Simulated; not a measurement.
# 1T-HfS2 bilayer (AB) in a perpendicular field, part 2 of 3

What dipole does a perpendicular field induce in the 1T-HfS2 bilayer (AB), and does the gap follow? A positive field points along +c.

Plane-wave DFT, PBE-D3(BJ), built-in PAW.

So far. Step 2 (Relaxation): The lattice constant a goes from 3.640 to 3.614 Å.

## (3) Atoms held, field 0, start network

A sawtooth potential applies the field, turning back in the middle of the vacuum. With the dipole correction the typed value is the field outside the slab. The induced dipole is small, so the SCF threshold is tight.

The cell differs from the one that the last finished run ended in (c 49.824 → 26.846 Å).

Input file input.yaml:

```yaml
crystal:
  lattice:
    - [3.6140413186, 0.0, 0.0]
    - [-1.8070206593, 3.1298515922, 0.0]
    - [0.0, 0.0, 26.8464060463]
  atoms:
    - { symbol: S, position: [0.6666666667, 0.3333333333, 0.3352404037] }
    - { symbol: Hf, position: [0.0, 0.0, 0.3895014103] }
    - { symbol: S, position: [0.3333333333, 0.6666666667, 0.4436346919] }
    - { symbol: S, position: [0.0, 0.0, 0.5563653081] }
    - { symbol: Hf, position: [0.3333333333, 0.6666666667, 0.6104985897] }
    - { symbol: S, position: [0.6666666667, 0.3333333333, 0.6647595963] }
kpoints:
  mp_grid: { grid: [18, 18, 1] }
  band_path:
    path: [[0, 0, 0], [0.5, 0, 0], [0.33333333, 0.33333333, 0], [0, 0, 0]]
    npoints: 16
hamiltonian:
  xc: pbe
  dispersion: d3bj
scf:
  occupations: { method: fermi_dirac, width: 0.02585 }
  convergence: { dr2_threshold: 1.0e-10 }
efield:
  axis: 3
  dipole_correction: true
  ramp_position: 0.97
  ramp_width: 0.06
  amplitude: 0
output:
  dos: { projected: true, e_range: [-6, 5] }
  write_potential: true
  write_density: true
  volumetric_format: npy
  elf: true
```

Command:

```console
> dft run input.yaml --threads 4 --pin off --max-ram 8192MiB --backend cpu --events-out ev --progress --plain --runs-dir out
```

Numbers of over 12 decimals in the logs are rounded to 6 here.

What it wrote:

```text
[...]
Crystal: 6 atoms, lattice volume = 303.671 Å³
Basis set: ecut = 420 eV, 5849 PW (Γ)
Bands: 46, of which v1, the nominal top of the filled ones, is band 38 counted from 1 (37 counted from 0)
Symmetry: 6 space group operations
k-points: 37 of 324 (time reversal used)
[...]
SCF iter   1: F=—  HF=-35062.005463 eV  |F-HF|=—  |Δ(HF+E_count)|=         —  Δρ=1.03e-3  dr2=3.21e-3  ethr=1.77e-3  p=0.000 e·Å  D=1.27e-13 V/Å  ΔV_dip=-0.00 eV  dr2_dipole=2.86e-12  V_vac-E_F(+/−)=5.78/5.78 eV  ⟨swp⟩=7.7  Hψ=7411  notcnv=0  defer=6
efield: sawtooth ramp at fractional position 0.9700 (set: `efield.ramp_position`, or a place that a band, a saddle search or an elastic batch's reference lends), width 0.0600; the density the first Hamiltonian is built on has a dipole p = 0.000 e·Å; the dipole correction subtracts the counter field D = 1.27e-13 V/Å, which shifts the + side's vacuum level by -0.00 eV against the − side's; the planar-averaged density in the ramp window peaks in size at 1.0e-5 e/Å³
[...]
SCF iter   2: F=—  HF=-35062.008007 eV  |F-HF|=—  |Δ(HF+E_count)|=   2.54e-3  Δρ=6.08e-4  dr2=7.37e-4  ethr=4.23e-6  p=-0.000 e·Å  D=-1.16e-6 V/Å  ΔV_dip=0.00 eV  dr2_dipole=1.94e-9  V_vac-E_F(+/−)=5.80/5.80 eV  ⟨swp⟩=2.7  Hψ=3935  notcnv=0  defer=83
[...]
SCF iter  11: F=-35062.008808 eV  HF=-35062.008808 eV  |F-HF|=2.91e-11  |Δ(HF+E_count)|=  2.91e-10  Δρ=6.95e-8  dr2=1.78e-11  ethr=1.00e-12  p=-0.000 e·Å  D=-2.12e-7 V/Å  ΔV_dip=0.00 eV  dr2_dipole=6.35e-13  V_vac-E_F(+/−)=5.80/5.80 eV  ⟨swp⟩=9.7  Hψ=5161  notcnv=0
SCF 1 converged in 11 iterations: F = -35062.008808 eV  dr2 = 1.78e-11
[...]
NSCF: frozen V_eff on 49 k-points
efield: sawtooth ramp at fractional position 0.9700 (kept from the solve that this one continues, or follows in the run), width 0.0600; the density the first Hamiltonian is built on has a dipole p = -0.000 e·Å; the dipole correction subtracts the counter field D = -2.12e-7 V/Å, which shifts the + side's vacuum level by +0.00 eV against the − side's; the planar-averaged density in the ramp window peaks in size at 6.9e-8 e/Å³
WARN: The output density's exchange-correlation potential varies sharply where the density is thin. Do not read a vacuum level from v_tot or v_xc, or from such a field of the output density. On a cell that repeats whose density bears no net charge and no dipole along the vacuum's axis use v_es (v_loc + v_h of the components); under efield.dipole_correction with no amplitude use v_es + v_field, which holds any externa [...]
SCF converged after 11 iterations
Free energy (F): -35062.008808 eV
[...]
Internal energy: -35062.008808 eV  (E = F + TS)
E sigma→0 (E₀):  -35062.008808 eV
Fermi energy:    0.940958 eV
Dipole field:    D = 0.000001 V/Å  (p = 0.000001 e·Å, saw-weighted, corrected)
Work function:   Φ+ = 5.8023 eV   Φ− = 5.8024 eV
Levels:          The Fermi level and band energies are counted from a zero that moves with the ramp; work functions are not
[...]
--- Band table (eV; the first three rows and the last of 37) ---
  k-point 0: bands = [... 34 lower, 0.3589, 0.3589, 0.4305, 0.4305, 2.4525, 2.4525, 2.4686, 2.4686, ... 4 higher]
  k-point 1: bands = [... 34 lower, 0.1427, 0.1823, 0.2591, 0.3344, 2.4741, 2.5007, 2.5683, 2.5954, ... 4 higher]
  k-point 2: bands = [... 34 lower, -0.3747, 0.0262, 0.1076, 0.1385, 2.4213, 2.4844, 2.8586, 2.8976, ... 4 higher]
  k-point 36: bands = [... 34 lower, -1.5146, -1.4905, -1.1896, -1.1896, 3.2234, 3.2234, 3.9273, 4.0278, ... 4 higher]
```

It took 45 s on 4 threads of Arm Neoverse N1, shared host; peak memory 0.95 GiB; 2.9 min of CPU time.

Reading the cycles: dr2 is the Hartree energy of the density residual (eV), the measure of convergence; HF is the Harris–Foulkes estimate of the energy, which meets the free energy F at convergence.

This step gave:

- gap on the k-mesh: 1.045 eV
- dipole along the normal: 1.10e-6 e·Å
- gap along the path: 1.045 eV
- smallest direct gap along the path: 2.020 eV
- ionisation energy, upper face: 6.313 eV
- electron affinity, upper face: 5.268 eV
- gap, the smaller of path and mesh: 1.045 eV

Running mean over a fixed 2.5 Å (it still follows the layers) of the planar mean; the ramp of the sawtooth is left out. The electron's electrostatic potential energy less the Fermi level by z:

| z (Å) | electron's electrostatic potential energy less the Fermi level (eV) |
| --- | --- |
| 3.5 | 5.80 |
| 4.0 | 5.80 |
| 4.5 | 5.80 |
| 5.0 | 5.80 |
| 5.5 | 5.80 |
| 6.0 | 5.78 |
| 6.5 | 5.70 |
| 7.0 | 5.30 |
| 7.5 | 3.83 |
| 8.0 | 1.61 |
| 8.5 | -0.791 |
| 9.0 | -3.59 |
| 9.5 | -6.41 |
| 10.0 | -7.75 |
| 10.5 | -7.96 |
| 11.0 | -7.66 |
| 11.5 | -6.02 |
| 12.0 | -3.12 |
| 12.5 | -0.517 |
| 13.0 | 1.38 |
| 13.5 | 1.91 |
| 14.0 | 0.898 |
| 14.5 | -1.23 |
| 15.0 | -4.04 |
| 15.5 | -6.74 |
| 16.0 | -7.82 |
| 16.5 | -7.95 |
| 17.0 | -7.55 |
| 17.5 | -5.63 |
| 18.0 | -2.67 |
| 18.5 | -0.0470 |
| 19.0 | 2.33 |
| 19.5 | 4.40 |
| 20.0 | 5.50 |
| 20.5 | 5.74 |
| 21.0 | 5.79 |
| 21.5 | 5.80 |
| 22.0 | 5.80 |
| 22.5 | 5.80 |
| 23.0 | 5.80 |
| 23.5 | 5.80 |

The density of states has structure finer than the step of the table below, so its rows give means over 0.25 eV, whole bins alone (the curve runs from -6 to 2.52 eV). Peaks (eV: height): -4.100: 12.1, -3.880: 10.2, -3.080: 14.1, -2.970: 18.6, -2.910: 20.3, -2.660: 15.7, -2.360: 9.26.

Density of states against energy, zero at the Fermi level of the run, which the smearing sets inside the gap; means over each step:

```
energy (eV)  density of states (states/eV a cell)
      -5.75                                     0
      -5.50                                 0.161
      -5.25                                  1.54
      -5.00                                  2.47
      -4.75                                  3.59
      -4.50                                  4.47
      -4.25                                  3.05
      -4.00                                  8.55
      -3.75                                  6.99
      -3.50                                  2.83
      -3.25                                  6.28
      -3.00                                  13.4
      -2.75                                  7.18
      -2.50                                  4.70
      -2.25                                  4.96
      -2.00                                  4.99
      -1.75                                  7.45
      -1.50                                  5.16
      -1.25                                  4.58
      -1.00                                  2.36
      -0.75                                  1.88
      -0.50                                 0.135
      -0.25                                     0
       0.00                                     0
       0.25                                     0
       0.50                                 0.238
       0.75                                  1.33
       1.00                                  2.36
       1.25                                  2.71
       1.50                                  4.30
       1.75                                  3.69
       2.00                                  2.94
       2.25                                  2.78
```

Projected DOS per atom over height of the atomic layer and energy from the Fermi level. Layers: S Hf S S Hf S from below.

Values in states/eV, 22 rows by 6 columns, each cell a mean:
```
0.16 1.00 0.16 0.16 1.00 0.16
0.14 1.13 0.14 0.14 1.13 0.14
0.19 1.63 0.18 0.18 1.63 0.19
0.15 0.95 0.15 0.15 0.95 0.15
0.10 0.58 0.09 0.09 0.58 0.10
0.01 0.04 0.01 0.01 0.04 0.01
0.00 0.00 0.00 0.00 0.00 0.00
0.01 0.00 0.01 0.01 0.00 0.01
0.40 0.04 0.39 0.39 0.04 0.40
0.84 0.12 0.87 0.87 0.12 0.84
1.32 0.26 1.32 1.32 0.26 1.32
1.25 0.29 1.25 1.25 0.29 1.25
0.83 0.37 0.96 0.96 0.37 0.83
1.57 0.86 1.22 1.22 0.86 1.57
1.77 1.62 1.73 1.73 1.62 1.77
0.71 0.52 0.61 0.61 0.52 0.71
1.52 0.90 1.54 1.54 0.90 1.52
0.66 0.56 0.76 0.76 0.56 0.66
0.59 0.63 0.75 0.75 0.63 0.59
0.35 0.43 0.40 0.40 0.43 0.35
0.08 0.11 0.10 0.10 0.11 0.08
0.00 0.00 0.00 0.00 0.00 0.00
```
Columns: height of the atomic layer (Å) from 9 to 17.8 (not evenly spaced); rows upwards: energy from the Fermi level (eV) from -5.96 to 2.5.

The electronic bands at the labelled points (eV, zero at the Fermi level of the run, which the smearing sets inside the gap):

| point | band 35 | band 36 | band 37 | band 38 | band 39 | band 40 | band 41 | band 42 |
| --- | --- | --- | --- | --- | --- | --- | --- | --- |
| Γ | -0.58 | -0.58 | -0.51 | -0.51 | 1.51 | 1.51 | 1.53 | 1.53 |
| halfway | -1.49 | -1.40 | -1.18 | -1.03 | 1.00 | 1.20 | 2.78 | 2.84 |
| M | -1.95 | -1.77 | -1.66 | -1.54 | 0.53 | 0.79 | 3.64 | 3.64 |
| halfway | -2.44 | -2.37 | -2.12 | -1.78 | 1.40 | 1.65 | 3.34 | 3.38 |
| K | -2.46 | -2.43 | -2.13 | -2.13 | 2.28 | 2.28 | 2.99 | 3.09 |
| halfway | -2.20 | -2.07 | -1.15 | -1.14 | 1.80 | 1.86 | 2.01 | 2.24 |
| Γ | -0.58 | -0.58 | -0.51 | -0.51 | 1.51 | 1.51 | 1.53 | 1.53 |

Valence density in the ca plane at fractional y = 0.000, with atoms of Hf and S within 0.2 Å of it. It is the smooth field of the valence electrons, not physical close to the nuclei.

Ten steps, logarithmic in the rise over the least value, from '0' (0 e/Å³) to '9' (31 e/Å³), each cell a mean:
```
00000000000000000000015898510000012322321000
00000000000000000000012565210000001233211000
00000000000000000001111121111100000111111111
00000000000000000001111101111100000000111111
00000000000000000001111101111100000000011112
00000000000000000001111111111100000011111111
00000000000000000000111333111000001222211000
00000000000000000000014676310000012333211000
00000000000000000000015898510000012312321000
```
Columns run along c (16.0 Å, from fractional 0.06 to 0.66 of the cell), rows up along a (3.6 Å). Atoms in or near the plane, at fractional coordinates: Hf at (0.39, 0.00), S at (0.56, 0.00).

Electrostatic potential energy in the ca plane at fractional y = 0.000, with atoms of Hf and S within 0.2 Å of it. With pseudopotentials it is smooth inside the atoms' cores, unlike the true potential.

Values in eV, 5 rows by 16 columns, each cell a mean:
```
  7   7   7   7   7   7   6  -1 -30 -25   2   6  -8 -29  -2   3
  7   7   7   7   7   7   5   1  -5  -4   2   6   4  -1  -4  -1
  7   7   7   7   7   7   5   0   1   1   0   5   6   2  -8  -4
  7   7   7   7   7   7   6   1 -12  -9   2   6   3  -6  -2   0
  7   7   7   7   7   7   6  -2 -33 -28   1   6 -12 -32  -3   4
```
Columns run along c (16.0 Å, from fractional 0.06 to 0.66 of the cell; values clipped at the 3rd and 97th percentile), rows up along a (3.6 Å). Atoms in or near the plane, at fractional coordinates: Hf at (0.39, 0.00), S at (0.56, 0.00).

ELF in the ca plane at fractional y = 0.000, with atoms of Hf and S within 0.2 Å of it. It is the smooth field of the valence electrons, not physical close to the nuclei.

Values, 5 rows by 16 columns, each cell a mean:
```
0.00 0.00 0.00 0.00 0.00 0.01 0.07 0.16 0.64 0.52 0.15 0.11 0.80 0.61 0.57 0.13
0.00 0.00 0.00 0.00 0.00 0.06 0.43 0.64 0.25 0.32 0.64 0.20 0.40 0.63 0.20 0.34
0.00 0.00 0.00 0.00 0.00 0.12 0.60 0.77 0.39 0.50 0.77 0.32 0.08 0.20 0.11 0.42
0.00 0.00 0.00 0.00 0.00 0.04 0.32 0.51 0.29 0.30 0.52 0.14 0.55 0.76 0.30 0.28
0.00 0.00 0.00 0.00 0.00 0.00 0.04 0.11 0.71 0.59 0.08 0.12 0.82 0.44 0.61 0.11
```
Columns run along c (16.0 Å, from fractional 0.06 to 0.66 of the cell), rows up along a (3.6 Å). Atoms in or near the plane, at fractional coordinates: Hf at (0.39, 0.00), S at (0.56, 0.00).

The gap is 1.04 eV, with the valence edge 6.31 eV and the conduction edge 5.27 eV under the upper vacuum level. Spin-orbit coupling, left out in this run, matters for the bands of elements this heavy.

## (4) Atoms held, field 0.05 V/Å

input.yaml, as its differences from that of step 3:

```diff
@@ -28,5 +28,4 @@
   ramp_width: 0.06
-  amplitude: 0
+  amplitude: 0.05
 output:
-  dos: { projected: true, e_range: [-6, 5] }
   write_potential: true
@@ -34,2 +33 @@
   volumetric_format: npy
-  elf: true
```

What it wrote:

```text
[...]
Crystal: 6 atoms, lattice volume = 303.671 Å³
Basis set: ecut = 420 eV, 5849 PW (Γ)
Bands: 46, of which v1, the nominal top of the filled ones, is band 38 counted from 1 (37 counted from 0)
Symmetry: 6 space group operations
k-points: 37 of 324 (time reversal used)
[...]
k-point 0: bands = [... 34 lower, 0.3482, 0.3482, 0.4411, 0.4411, 2.4300, 2.4300, 2.4909, 2.4909, ... 4 higher]
  k-point 1: bands = [... 34 lower, 0.1307, 0.1956, 0.2488, 0.3446, 2.4551, 2.5196, 2.5494, 2.6141, ... 4 higher]
  k-point 2: bands = [... 34 lower, -0.3684, 0.0165, 0.1171, 0.1397, 2.4097, 2.4959, 2.8428, 2.9133, ... 4 higher]
  k-point 36: bands = [... 34 lower, -1.5405, -1.4647, -1.1958, -1.1812, 3.1949, 3.2516, 3.9217, 3.9998, ... 4 higher]
[key lines of the parts left out:]
SCF converged after 15 iterations
Free energy (F): -35062.009549 eV
Fermi energy:    0.944094 eV
Dipole field:    D = 0.017660 V/Å  (p = 0.029637 e·Å, saw-weighted, corrected)
```

It took 49 s on 4 threads; peak memory 0.92 GiB.

The dipole is 0.0296 e·Å, and the gap 1.031 eV.

## (5) Atoms held, field -0.05 V/Å

input.yaml, as its differences from that of step 4:

```diff
@@ -28,3 +28,3 @@
   ramp_width: 0.06
-  amplitude: 0.05
+  amplitude: -0.05
 output:
```

What it wrote:

```text
[...]
Crystal: 6 atoms, lattice volume = 303.671 Å³
Basis set: ecut = 420 eV, 5849 PW (Γ)
Bands: 46, of which v1, the nominal top of the filled ones, is band 38 counted from 1 (37 counted from 0)
Symmetry: 6 space group operations
k-points: 37 of 324 (time reversal used)
[...]
k-point 0: bands = [... 34 lower, 0.3482, 0.3482, 0.4411, 0.4411, 2.4300, 2.4300, 2.4909, 2.4909, ... 4 higher]
  k-point 1: bands = [... 34 lower, 0.1307, 0.1956, 0.2488, 0.3446, 2.4551, 2.5196, 2.5494, 2.6141, ... 4 higher]
  k-point 2: bands = [... 34 lower, -0.3684, 0.0165, 0.1171, 0.1397, 2.4097, 2.4959, 2.8428, 2.9133, ... 4 higher]
  k-point 36: bands = [... 34 lower, -1.5405, -1.4647, -1.1958, -1.1812, 3.1949, 3.2516, 3.9217, 3.9998, ... 4 higher]
[key lines of the parts left out:]
SCF converged after 15 iterations
Free energy (F): -35062.009549 eV
Fermi energy:    0.944093 eV
Dipole field:    D = -0.017660 V/Å  (p = -0.029637 e·Å, saw-weighted, corrected)
```

Wall time 48 s (4 threads); peak memory 0.92 GiB; 3.2 min of CPU time.

The dipole is -0.0296 e·Å, and the gap 1.031 eV.

## (6) Single point, field 0.1 V/Å

input.yaml, as its differences from that of step 5:

```diff
@@ -26,5 +26,5 @@
   dipole_correction: true
-  ramp_position: 0.97
-  ramp_width: 0.06
-  amplitude: -0.05
+  ramp_position: 0.9534
+  ramp_width: 0.0931
+  amplitude: 0.1
 output:
```

What it wrote:

```text
[...]
Crystal: 6 atoms, lattice volume = 303.671 Å³
Basis set: ecut = 420 eV, 5849 PW (Γ)
Bands: 46, of which v1, the nominal top of the filled ones, is band 38 counted from 1 (37 counted from 0)
Symmetry: 6 space group operations
k-points: 37 of 324 (time reversal used)
[...]
k-point 0: bands = [... 34 lower, 0.3254, 0.3254, 0.4636, 0.4636, 2.4011, 2.4011, 2.5196, 2.5196, ... 4 higher]
  k-point 1: bands = [... 34 lower, 0.1110, 0.2197, 0.2265, 0.3666, 2.4270, 2.5214, 2.5474, 2.6419, ... 4 higher]
  k-point 2: bands = [... 34 lower, -0.3524, -0.0051, 0.1384, 0.1433, 2.3860, 2.5193, 2.8160, 2.9398, ... 4 higher]
  k-point 36: bands = [... 34 lower, -1.5756, -1.4299, -1.1997, -1.1707, 3.1663, 3.2796, 3.9070, 3.9720, ... 4 higher]
[key lines of the parts left out:]
SCF converged after 15 iterations
Free energy (F): -35062.011772 eV
Fermi energy:    0.950249 eV
Dipole field:    D = 0.035326 V/Å  (p = 0.059284 e·Å, saw-weighted, corrected)
```

It took 49 s on 4 threads; peak memory 0.92 GiB.

The dipole is 0.0593 e·Å, and the gap 0.999 eV.

## (7) Atoms held, field -0.1 V/Å

input.yaml, as its differences from that of step 6:

```diff
@@ -28,3 +28,3 @@
   ramp_width: 0.0931
-  amplitude: 0.1
+  amplitude: -0.1
 output:
```

What it wrote:

```text
[...]
Crystal: 6 atoms, lattice volume = 303.671 Å³
Basis set: ecut = 420 eV, 5849 PW (Γ)
Bands: 46, of which v1, the nominal top of the filled ones, is band 38 counted from 1 (37 counted from 0)
Symmetry: 6 space group operations
k-points: 37 of 324 (time reversal used)
[...]
k-point 0: bands = [... 34 lower, 0.3252, 0.3252, 0.4634, 0.4634, 2.4009, 2.4009, 2.5194, 2.5194, ... 4 higher]
  k-point 1: bands = [... 34 lower, 0.1109, 0.2196, 0.2263, 0.3665, 2.4269, 2.5212, 2.5472, 2.6418, ... 4 higher]
  k-point 2: bands = [... 34 lower, -0.3526, -0.0053, 0.1383, 0.1431, 2.3858, 2.5191, 2.8158, 2.9396, ... 4 higher]
  k-point 36: bands = [... 34 lower, -1.5758, -1.4300, -1.1998, -1.1708, 3.1661, 3.2794, 3.9068, 3.9718, ... 4 higher]
[key lines of the parts left out:]
SCF converged after 15 iterations
Free energy (F): -35062.011772 eV
Fermi energy:    0.950075 eV
Dipole field:    D = -0.035327 V/Å  (p = -0.059285 e·Å, saw-weighted, corrected)
```

The job ended after 50 s (4 threads; peak memory 0.92 GiB).

The dipole is -0.0593 e·Å, and the gap 0.999 eV.

## (8) Single point, field 0.2 V/Å

input.yaml, as its differences from that of step 7:

```diff
@@ -28,3 +28,3 @@
   ramp_width: 0.0931
-  amplitude: -0.1
+  amplitude: 0.2
 output:
```

What it wrote:

```text
[...]
Crystal: 6 atoms, lattice volume = 303.671 Å³
Basis set: ecut = 420 eV, 5849 PW (Γ)
Bands: 46, of which v1, the nominal top of the filled ones, is band 38 counted from 1 (37 counted from 0)
Symmetry: 6 space group operations
k-points: 37 of 324 (time reversal used)
[...]
k-point 0: bands = [... 34 lower, 0.2703, 0.2703, 0.5171, 0.5171, 2.3421, 2.3421, 2.5771, 2.5771, ... 4 higher]
  k-point 1: bands = [... 34 lower, 0.0815, 0.1719, 0.2732, 0.4197, 2.3684, 2.4628, 2.6044, 2.6990, ... 4 higher]
  k-point 2: bands = [... 34 lower, -0.3072, -0.0590, 0.1570, 0.1908, 2.3304, 2.5732, 2.7582, 2.9961, ... 4 higher]
  k-point 36: bands = [... 34 lower, -1.6477, -1.3594, -1.2008, -1.1442, 3.1083, 3.3341, 3.8620, 3.9167, ... 4 higher]
[key lines of the parts left out:]
SCF converged after 16 iterations
Free energy (F): -35062.020666 eV
Fermi energy:    0.960153 eV
Dipole field:    D = 0.070666 V/Å  (p = 0.118590 e·Å, saw-weighted, corrected)
```

Elapsed: 51 s, on 4 threads; peak memory 0.92 GiB; 3.3 min of CPU time.

The dipole is 0.119 e·Å, and the gap 0.912 eV.

## (9) Atoms held, field -0.2 V/Å

input.yaml, as its differences from that of step 8:

```diff
@@ -28,3 +28,3 @@
   ramp_width: 0.0931
-  amplitude: 0.2
+  amplitude: -0.2
 output:
```

What it wrote:

```text
[...]
Crystal: 6 atoms, lattice volume = 303.671 Å³
Basis set: ecut = 420 eV, 5849 PW (Γ)
Bands: 46, of which v1, the nominal top of the filled ones, is band 38 counted from 1 (37 counted from 0)
Symmetry: 6 space group operations
k-points: 37 of 324 (time reversal used)
[...]
k-point 0: bands = [... 34 lower, 0.2700, 0.2700, 0.5167, 0.5167, 2.3417, 2.3417, 2.5768, 2.5768, ... 4 higher]
  k-point 1: bands = [... 34 lower, 0.0811, 0.1715, 0.2729, 0.4193, 2.3681, 2.4625, 2.6041, 2.6987, ... 4 higher]
  k-point 2: bands = [... 34 lower, -0.3076, -0.0593, 0.1566, 0.1904, 2.3301, 2.5729, 2.7578, 2.9958, ... 4 higher]
  k-point 36: bands = [... 34 lower, -1.6480, -1.3597, -1.2012, -1.1445, 3.1080, 3.3338, 3.8617, 3.9163, ... 4 higher]
[key lines of the parts left out:]
SCF converged after 16 iterations
Free energy (F): -35062.020666 eV
Fermi energy:    0.959806 eV
Dipole field:    D = -0.070666 V/Å  (p = -0.118592 e·Å, saw-weighted, corrected)
```

Elapsed: 52 s, on 4 threads; peak memory 0.92 GiB.

The dipole is -0.119 e·Å, and the gap 0.912 eV.

[end of part 2 of 3]

[Logs are printed without paths, hosts, clocks, repeated set-up lines and the standing remarks that a program may print on its own settings, such as how far it seeks lower states.]

[Hosts, paths, dates, database ids (printed as entryN), source tags and the programs' standing remarks are cut or masked in the printed files.]

[Maps of the electrostatic potential energy from the program leave out the sawtooth potential of an applied field or a dipole correction, so their vacuum need not be flat; planar profiles and work functions include it.]

[The density of states shown here was stored with 400 of the rows of the run's finer table, so its peaks can read low, often by over a quarter, or be missed, and its means over a window can be off by a tenth or more.]
